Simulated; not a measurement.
# LiF (001) on Ag(100): work function and capacitance, part 2 of 6

Wanted: Δφ, ε and EOT of LiF (001) on Ag(100).

Plane-wave DFT, PBE-D3(BJ), built-in PAW.

So far, work function, upper face (eV): step 2 (the bare metal) 4.28.

### Step 3. Film on the metal, relaxed, 6 atoms, units 1

System of this step: 1 unit of LiF (001) on Ag(100). The cell holds 6 atoms: 4 Ag, 1 Li and 1 F. Its edges and angles: a = 2.850 Å, b = 2.850 Å, c = 26.329 Å, α = 90.0°, β = 90.0°, γ = 90.0°. Regions: metal, 4 atoms (4 Ag); film, 2 atoms (1 Li and 1 F). Vacuum lies along c.

The structure is relaxed first, because levels and dipoles at a surface follow the positions of the outer atoms.

Input file input.yaml:

```yaml
crystal:
  lattice:
    - [2.84964033, 0.0, 0.0]
    - [0.0, 2.84964033, 0.0]
    - [0.0, 0.0, 26.3289638078]
  atoms:
    - { symbol: Ag, position: [0.5, 0.5, 0.341828872] }
    - { symbol: Ag, position: [0.0, 0.0, 0.4204237337] }
    - { symbol: Ag, position: [0.5, 0.5, 0.4990185954] }
    - { symbol: Ag, position: [0.0, 0.0, 0.5776134571] }
    - { symbol: Li, position: [0.5, 0.5, 0.658171128] }
    - { symbol: F, position: [0.0, 0.0, 0.658171128] }
kpoints:
  mp_grid: { grid: [12, 12, 1] }
hamiltonian:
  xc: pbe
  dispersion: d3bj
scf:
  occupations: { method: fermi_dirac, width: 0.1 }
  convergence: { dr2_threshold: 1.0e-09 }
efield:
  axis: 3
  dipole_correction: true
  ramp_position: 0.97
  ramp_width: 0.06
relax:
  f_tol: 0.005
  max_steps: 90
  constraints: [{ sites: [0, 1] }]
output:
  write_potential: true
  write_density: true
  volumetric_format: npy
```

On the command line:

```console
> dft run input.yaml --threads 4 --pin off --max-ram 12288MiB --backend cpu --events-out ev --progress --plain --runs-dir out
```

Numbers of over 12 decimals in the logs are rounded to 6 here.

What it wrote:

```text
[...]
Crystal: 6 atoms, lattice volume = 213.803 Å³
Basis set: ecut = 420 eV, 4195 PW (Γ), exchange–correlation on 40×40×360 points (8 copies of the dense FFT grid, shifted against one another)
Bands: 52, of which v1, the nominal top of the filled ones, is band 43 counted from 1 (42 counted from 0)
Symmetry: 8 space group operations
[...]
k-points: 28 of 144
[...]
SCF iter   1: F=—  HF=-31378.787300 eV  |F-HF|=—  |Δ(HF+E_count)|=         —  Δρ=1.55e-3  dr2=1.03e-2  ethr=1.77e-3  p=0.105 e·Å  D=8.92e-2 V/Å  ΔV_dip=-2.35 eV  dr2_dipole=3.73e-4  V_vac-E_F(+/−)=1.87/4.22 eV  ⟨swp⟩=8.2  Hψ=6159  notcnv=0  defer=14
[...]
SCF iter   9: F=-31378.791203 eV  HF=-31378.791203 eV  |F-HF|=9.68e-10  |Δ(HF+E_count)|=   8.55e-9  Δρ=5.91e-7  dr2=7.87e-10  ethr=1.16e-12  p=0.119 e·Å  D=1.00e-1 V/Å  ΔV_dip=-2.64 eV  dr2_dipole=7.09e-13  V_vac-E_F(+/−)=1.60/4.24 eV  ⟨swp⟩=6.4  Hψ=8778  notcnv=0
SCF 1 converged in 9 iterations: F = -31378.791203 eV  dr2 = 7.87e-10
[...]
relax step   1: F+E_penalty+E_count = -31378.79120265 eV  Δ(F+E_penalty+E_count) = +0.000e0 eV  max|allowed force component| = 2.853e0 eV/Å  Δτ_max = 0.0000 Å  (9 SCF iters, accepted)
[...]
SCF iter  10: F=-31379.145795 eV  HF=-31379.145795 eV  |F-HF|=4.40e-10  |Δ(HF+E_count)|=   3.81e-9  Δρ=4.72e-7  dr2=4.47e-10  ethr=1.16e-12  p=0.065 e·Å  D=5.54e-2 V/Å  ΔV_dip=-1.46 eV  dr2_dipole=5.01e-14  V_vac-E_F(+/−)=2.76/4.22 eV  ⟨swp⟩=8.1  Hψ=8308  notcnv=0
SCF 2 converged in 10 iterations: F = -31379.145795 eV  dr2 = 4.47e-10
relax step   2: F+E_penalty+E_count = -31379.14579468 eV  Δ(F+E_penalty+E_count) = -3.546e-1 eV  max|allowed force component| = 9.820e-1 eV/Å  Δτ_max = 0.1787 Å  (10 SCF iters, accepted)
[...]
SCF iter  10: F=-31379.270861 eV  HF=-31379.270861 eV  |F-HF|=3.77e-9  |Δ(HF+E_count)|=   5.24e-8  Δρ=5.27e-7  dr2=6.07e-10  ethr=1.16e-12  p=0.032 e·Å  D=2.70e-2 V/Å  ΔV_dip=-0.71 eV  dr2_dipole=4.45e-12  V_vac-E_F(+/−)=3.52/4.23 eV  ⟨swp⟩=7.8  Hψ=7897  notcnv=0
SCF 3 converged in 10 iterations: F = -31379.270861 eV  dr2 = 6.07e-10
[...]
relax step   3: F+E_penalty+E_count = -31379.27086066 eV  Δ(F+E_penalty+E_count) = -1.251e-1 eV  max|allowed force component| = 3.065e-1 eV/Å  Δτ_max = 0.1944 Å  (10 SCF iters, accepted)
[...]
relax step   4: F+E_penalty+E_count = -31379.30108867 eV  Δ(F+E_penalty+E_count) = -3.023e-2 eV  max|allowed force component| = 7.159e-2 eV/Å  Δτ_max = 0.1928 Å  (9 SCF iters, accepted)
[...]
relax step   5: F+E_penalty+E_count = -31379.30494998 eV  Δ(F+E_penalty+E_count) = -3.861e-3 eV  max|allowed force component| = 1.351e-2 eV/Å  Δτ_max = 0.0931 Å  (9 SCF iters, accepted)
SCF iter   1: F=—  HF=-31379.306576 eV  |F-HF|=—  |Δ(HF+E_count)|=         —  Δρ=8.94e-4  dr2=4.38e-3  ethr=5.13e-5  p=0.030 e·Å  D=2.51e-2 V/Å  ΔV_dip=-0.66 eV  dr2_dipole=1.98e-4  V_vac-E_F(+/−)=3.58/4.24 eV  ⟨swp⟩=2.6  Hψ=2846  notcnv=0  defer=73
[...]
SCF iter   8: F=-31379.305209 eV  HF=-31379.305209 eV  |F-HF|=1.52e-9  |Δ(HF+E_count)|=   4.52e-9  Δρ=3.63e-7  dr2=2.83e-10  ethr=1.16e-12  p=0.030 e·Å  D=2.52e-2 V/Å  ΔV_dip=-0.66 eV  dr2_dipole=8.98e-12  V_vac-E_F(+/−)=3.58/4.25 eV  ⟨swp⟩=6.2  Hψ=8702  notcnv=0
SCF 6 converged in 8 iterations: F = -31379.305209 eV  dr2 = 2.83e-10
relax step   6: F+E_penalty+E_count = -31379.30520937 eV  Δ(F+E_penalty+E_count) = -2.594e-4 eV  max|allowed force component| = 1.512e-3 eV/Å  Δτ_max = 0.0323 Å  (8 SCF iters, accepted)
NSCF: frozen V_eff on 28 k-points
[...]
SCF converged after 8 iterations
Free energy (F): -31379.305209 eV
[...]
Internal energy: -31379.265553 eV  (E = F + TS)
E sigma→0 (E₀):  -31379.285381 eV
Entropy (-TS):   -0.039656 eV (-6.609 meV/atom)
Fermi energy:    3.616717 eV
Dipole field:    D = 0.025183 V/Å  (p = 0.029755 e·Å, saw-weighted, corrected)
Work function:   Φ+ = 3.5823 eV   Φ− = 4.2454 eV
[...]
--- Forces (eV/Å), atoms counted from 1 ---
  atom   1  Ag     0.00000000     0.00000000    -0.01119702
  atom   2  Ag     0.00000000     0.00000000     0.01244586
  atom   3  Ag     0.00000000     0.00000000    -0.00146534
  atom   4  Ag     0.00000000     0.00000000    -0.00087544
  atom   5  Li     0.00000000     0.00000000    -0.00042348
  atom   6  F     -0.00000000     0.00000000     0.00151239
  max |Σ_I F_I| component: 3.03e-6 eV/Å
--- Band table (eV; the first three rows and the last of 28) ---
  k-point 0: bands = [... 39 lower, 0.5313, 0.6308, 0.6969, 0.6969, 0.9885, 3.4076, 4.8553, 6.5254, ... 5 higher]
  k-point 1: bands = [... 39 lower, 0.3859, 0.4558, 0.5801, 0.7200, 1.3100, 3.6158, 5.1467, 6.6435, ... 5 higher]
  k-point 2: bands = [... 39 lower, 0.3486, 0.3606, 0.5434, 0.7155, 1.8140, 4.1595, 5.8989, 6.9945, ... 5 higher]
  k-point 27: bands = [... 39 lower, 1.0798, 1.1544, 6.1201, 6.1201, 8.0047, 8.0047, 10.3630, 10.3630, ... 5 higher]
--- Relaxed structure (6 steps of the walk, 6 accepted, 0 SCFs on fresh bases) ---
  F+E_penalty+E_count = -31379.30520937 eV   max|allowed force component| = 1.512e-3 eV/Å
  atoms:
    - { symbol: Ag, position: [0.5, 0.5, 0.341829] }
    - { symbol: Ag, position: [0.0, 0.0, 0.420424] }
    - { symbol: Ag, position: [0.5, 0.5, 0.499413] }
    - { symbol: Ag, position: [0, 0.0, 0.577508] }
    - { symbol: Li, position: [0.5, 0.5, 0.679447] }
    - { symbol: F, position: [0, 0.0, 0.682372] }
```

Elapsed: 42 s, on 4 threads of Arm Neoverse V1, shared host; peak memory 0.65 GiB; 2.7 min of CPU time.

Relaxation path:

```csv
step,energy less that of the first step (eV),largest force component (eV/Å)
1,0.0000,2.8529
2,-0.3546,0.9820
3,-0.4797,0.3065
4,-0.5099,0.0716
5,-0.5137,0.0135
6,-0.5140,0.0015
```

The run keeps the 8 symmetry operations that it works with, so distortions that break them were not tested.

The atoms that moved most (Å):

```csv
atom,dx,dy,dz,length
F6,0.000,0.000,0.637,0.637
Li5,0.000,0.000,0.560,0.560
Ag3,0.000,0.000,0.010,0.010
```

Final coordinates:

```xyz
6
Lattice="2.8496 0.0000 0.0000 0.0000 2.8496 0.0000 0.0000 0.0000 26.3290" Properties=species:S:1:pos:R:3
Ag    1.4248    1.4248    9.0000
Ag    0.0000    0.0000   11.0693
Ag    1.4248    1.4248   13.1490
Ag    0.0000    0.0000   15.2052
Li    1.4248    1.4248   17.8891
F     0.0000    0.0000   17.9662
```

Numbers from this step:

```
energy at zero smearing        : -31379.2854 eV
work function, upper face      : 3.582 eV
work function, lower face      : 4.245 eV
dipole along the normal        : 0.02975 e·Å
step between the vacuum levels : -0.6631 eV
```

Running mean over 2.069 and then 2.015 Å of the planar mean; the ramp of the sawtooth is left out. The electron's electrostatic potential energy less the Fermi level by z:

```csv
z (Å),electron's electrostatic potential energy less the Fermi level (eV)
3.5,4.25
4.0,4.24
4.5,4.24
5.0,4.24
5.5,4.21
6.0,4.12
6.5,3.77
7.0,2.79
7.5,0.981
8.0,-1.32
8.5,-3.54
9.0,-5.16
9.5,-5.95
10.0,-6.18
10.5,-6.23
11.0,-6.23
11.5,-6.22
12.0,-6.21
12.5,-6.22
13.0,-6.24
13.5,-6.27
14.0,-6.27
14.5,-6.18
15.0,-5.73
15.5,-4.67
16.0,-3.39
16.5,-2.51
17.0,-2.15
17.5,-2.34
18.0,-2.36
18.5,-1.31
19.0,0.281
19.5,1.86
20.0,3.04
20.5,3.49
21.0,3.56
21.5,3.58
22.0,3.58
22.5,3.58
23.0,3.58
```

The relaxation took 6 steps and lowered the energy by 0.51 eV; the largest force on the free atoms ends at 0.0015 eV/Å.

The work function is now 3.58 eV, -0.70 eV from the bare metal.

### Step 4. Single point, 6 atoms, units 1, field 0.1 V/Å

A sawtooth potential applies the field, turning back in the middle of the vacuum. With the dipole correction the typed value is the field outside the slab. The induced dipole is small, so the SCF threshold is tight.

Input file input.yaml:

```yaml
crystal:
  lattice:
    - [2.84964033, 0.0, 0.0]
    - [0.0, 2.84964033, 0.0]
    - [0.0, 0.0, 26.3289638078]
  atoms:
    - { symbol: Ag, position: [0.5, 0.5, 0.341828872] }
    - { symbol: Ag, position: [0.0, 0.0, 0.4204237337] }
    - { symbol: Ag, position: [0.5, 0.5, 0.4994126119] }
    - { symbol: Ag, position: [0.0, 0.0, 0.5775080401] }
    - { symbol: Li, position: [0.5, 0.5, 0.6794473933] }
    - { symbol: F, position: [0.0, 0.0, 0.682372497] }
kpoints:
  mp_grid: { grid: [12, 12, 1] }
hamiltonian:
  xc: pbe
  dispersion: d3bj
scf:
  occupations: { method: fermi_dirac, width: 0.1 }
  convergence: { dr2_threshold: 1.0e-10 }
efield:
  axis: 3
  dipole_correction: true
  ramp_position: 0.97
  ramp_width: 0.06
  amplitude: 0.1
output:
  write_potential: true
  write_density: true
  volumetric_format: npy
```

What it wrote:

```text
[...]
Crystal: 6 atoms, lattice volume = 213.803 Å³
Basis set: ecut = 420 eV, 4195 PW (Γ)
Bands: 52, of which v1, the nominal top of the filled ones, is band 43 counted from 1 (42 counted from 0)
Symmetry: 8 space group operations
[...]
k-points: 28 of 144
[...]
SCF iter   1: F=—  HF=-31381.787663 eV  |F-HF|=—  |Δ(HF+E_count)|=         —  Δρ=5.54e-2  dr2=1.08e1  ethr=3.10e-3  p=0.053 e·Å  D=4.52e-2 V/Å  ΔV_dip=-1.19 eV  dr2_dipole=1.46e0  V_vac-E_F(+/−)=5.39/4.18 eV  ⟨swp⟩=8.6  Hψ=6180  notcnv=0  defer=18
[...]
SCF iter  14: F=-31379.310602 eV  HF=-31379.310602 eV  |F-HF|=7.28e-11  |Δ(HF+E_count)|=  3.57e-10  Δρ=1.81e-7  dr2=6.32e-11  ethr=1.00e-12  p=0.077 e·Å  D=6.54e-2 V/Å  ΔV_dip=-1.72 eV  dr2_dipole=2.39e-13  V_vac-E_F(+/−)=4.27/3.59 eV  ⟨swp⟩=14.0  Hψ=5404  notcnv=0
SCF 1 converged in 14 iterations: F = -31379.310602 eV  dr2 = 6.32e-11
[...]
SCF converged after 14 iterations
Free energy (F): -31379.310602 eV
[...]
Internal energy: -31379.270893 eV  (E = F + TS)
E sigma→0 (E₀):  -31379.290747 eV
Entropy (-TS):   -0.039709 eV (-6.618 meV/atom)
Fermi energy:    3.584119 eV
Dipole field:    D = 0.065424 V/Å  (p = 0.077302 e·Å, saw-weighted, corrected)
Work function:   not extracted (applied field tilts the vacuum); planar V_es + V_field profile in the machine report
[...]
--- Band table (eV; the first three rows and the last of 28) ---
  k-point 0: bands = [... 39 lower, 0.4996, 0.5978, 0.6646, 0.6646, 0.9600, 3.3714, 4.8237, 6.7447, ... 5 higher]
  k-point 1: bands = [... 39 lower, 0.3540, 0.4240, 0.5474, 0.6877, 1.2805, 3.5797, 5.1140, 6.8610, ... 5 higher]
  k-point 2: bands = [... 39 lower, 0.3198, 0.3277, 0.5112, 0.6831, 1.7838, 4.1234, 5.8644, 7.2052, ... 5 higher]
  k-point 27: bands = [... 39 lower, 1.0497, 1.1202, 6.0881, 6.0881, 7.9728, 7.9728, 10.3310, 10.3310, ... 5 higher]
```

The job ended after 12 s (4 threads; peak memory 0.69 GiB; 48 s of CPU time).

This step gave:

| Item | Value |
| --- | --- |
| energy at zero smearing | -31379.2907 eV |
| dipole along the normal | 0.07730 e·Å |

The dipole is 0.0773 e·Å.

### Step 5. Single point, 6 atoms, units 1, field -0.1 V/Å

Edit input.yaml of step 4 so:

```diff
@@ -25,3 +25,3 @@
   ramp_width: 0.06
-  amplitude: 0.1
+  amplitude: -0.1
 output:
```

What it wrote:

```text
[...]
Crystal: 6 atoms, lattice volume = 213.803 Å³
Basis set: ecut = 420 eV, 4195 PW (Γ)
Bands: 52, of which v1, the nominal top of the filled ones, is band 43 counted from 1 (42 counted from 0)
Symmetry: 8 space group operations
[...]
k-points: 28 of 144
[...]
SCF iter   1: F=—  HF=-31381.761991 eV  |F-HF|=—  |Δ(HF+E_count)|=         —  Δρ=5.52e-2  dr2=1.07e1  ethr=3.10e-3  p=-0.053 e·Å  D=-4.51e-2 V/Å  ΔV_dip=1.19 eV  dr2_dipole=1.41e0  V_vac-E_F(+/−)=4.25/5.49 eV  ⟨swp⟩=9.1  Hψ=6297  notcnv=0  defer=17
[...]
SCF iter  14: F=-31379.304644 eV  HF=-31379.304644 eV  |F-HF|=2.04e-10  |Δ(HF+E_count)|=  3.78e-10  Δρ=1.65e-7  dr2=5.46e-11  ethr=1.00e-12  p=-0.018 e·Å  D=-1.50e-2 V/Å  ΔV_dip=0.39 eV  dr2_dipole=1.71e-13  V_vac-E_F(+/−)=2.83/4.86 eV  ⟨swp⟩=13.7  Hψ=5352  notcnv=0
SCF 1 converged in 14 iterations: F = -31379.304644 eV  dr2 = 5.46e-11
[...]
SCF converged after 14 iterations
Free energy (F): -31379.304644 eV
[...]
Internal energy: -31379.265038 eV  (E = F + TS)
E sigma→0 (E₀):  -31379.284841 eV
Entropy (-TS):   -0.039606 eV (-6.601 meV/atom)
Fermi energy:    3.647916 eV
Dipole field:    D = -0.014972 V/Å  (p = -0.017690 e·Å, saw-weighted, corrected)
Work function:   not extracted (applied field tilts the vacuum); planar V_es + V_field profile in the machine report
[...]
--- Band table (eV; the first three rows and the last of 28) ---
  k-point 0: bands = [... 39 lower, 0.5617, 0.6626, 0.7279, 0.7279, 1.0159, 3.4417, 4.8846, 6.2912, ... 5 higher]
  k-point 1: bands = [... 39 lower, 0.4167, 0.4864, 0.6117, 0.7511, 1.3383, 3.6498, 5.1762, 6.4118, ... 5 higher]
  k-point 2: bands = [... 39 lower, 0.3764, 0.3923, 0.5743, 0.7467, 1.8431, 4.1938, 5.9274, 6.7726, ... 5 higher]
  k-point 27: bands = [... 39 lower, 1.1085, 1.1875, 6.1509, 6.1509, 8.0354, 8.0354, 10.3937, 10.3937, ... 5 higher]
```

Wall time 13 s (4 threads); peak memory 0.69 GiB; 49 s of CPU time.

Numbers from this step:

```yaml
energy_at_zero_smearing: -31379.2848 eV
dipole_along_the_normal: -0.01769 e·Å
```

The dipole is -0.0177 e·Å.

### Step 6. Response with the atoms held, 6 atoms, units 1

This step: plane-wave DFT, PBE-D3(BJ), built-in PAW; a film on a metal in a field, atoms held.

The two fields give this film's response with the atoms held: the electronic part.

Numbers from this step:

* equivalent conductor thickness p/(ε₀AE): 10.58 Å
* distance between the outer atoms: 8.966 Å
* vacuum-equivalent thickness: -0.01653 Å
* film thickness: 2.761 Å

Local field over the applied field, running mean. From the potentials at -0.1 and 0.1 V/Å; running mean over 2.069 and then 2.015 Å. Table of local field over applied field by z:

```csv
z (Å),local field over applied field
5,0.981
6,0.902
7,0.662
8,0.301
9,0.0549
10,-7.5e-5
11,0.00472
12,0.00422
13,0.00683
14,0.00325
15,0.0423
16,0.183
17,0.322
18,0.436
19,0.656
20,0.884
21,0.980
22,0.997
```

Electrons, planar mean, per unit field. The induced electron density by z:

z (Å), induced electron density (e/Å³ per V/Å) and a bar from the least value:
```
      4.5    0.00003 ##############
      5.0    0.00007 ##############
      5.5    0.00018 ###############
      6.0    0.00041 ################
      6.5    0.00093 ##################
      7.0    0.00192 ######################
      7.5    0.00331 ############################
      8.0    0.00370 ##############################
      8.5    0.00077 #################
      9.0    0.00005 ##############
      9.5   -0.00034 ############
     10.0   -0.00031 ############
     10.5    0.00016 ##############
     11.0    0.00019 ###############
     11.5   -0.00001 ##############
     12.0    0.00001 ##############
     12.5   -0.00011 #############
     13.0   -0.00014 #############
     13.5   -0.00006 #############
     14.0    0.00027 ###############
     14.5    0.00025 ###############
     15.0    0.00001 ##############
     15.5   -0.00039 ############
     16.0   -0.00302 
     16.5   -0.00187 ######
     17.0    0.00091 ##################
     17.5    0.00136 ####################
     18.0    0.00007 ##############
     18.5   -0.00314 
     19.0   -0.00275 ##
     19.5   -0.00126 ########
     20.0   -0.00049 ############
     20.5   -0.00017 #############
     21.0   -0.00006 #############
     21.5   -0.00002 ##############
     22.0   -0.00001 ##############
```

By hand: between -0.1 and 0.1 V/Å the dipole changes by 0.09499 e·Å, a slope of 0.4750 e·Å²/V. A perfect conductor of thickness t has p = ε₀AEt, so t = 180.95 × 0.4750 / 8.120 = 10.58 Å (e/ε₀ = 180.95 V·Å, A in Å²).

From the metal's top layer to the film's top atom it is 2.8 Å, gap included. Seen from far outside, the potential is that of a bare conductor whose surface lies 0.02 Å over the top atom: the vacuum-equivalent thickness, -0.02 Å.

[end of part 2 of 6]

[Logs are printed without paths, hosts, clocks, repeated set-up lines and the standing remarks that a program may print on its own settings, such as how far it seeks lower states.]

[Hosts, paths, dates, database ids (printed as entryN), source tags and the programs' standing remarks are cut or masked in the printed files.]

[Maps of the electrostatic potential energy from the program leave out the sawtooth potential of an applied field or a dipole correction, so their vacuum need not be flat; planar profiles and work functions include it.]
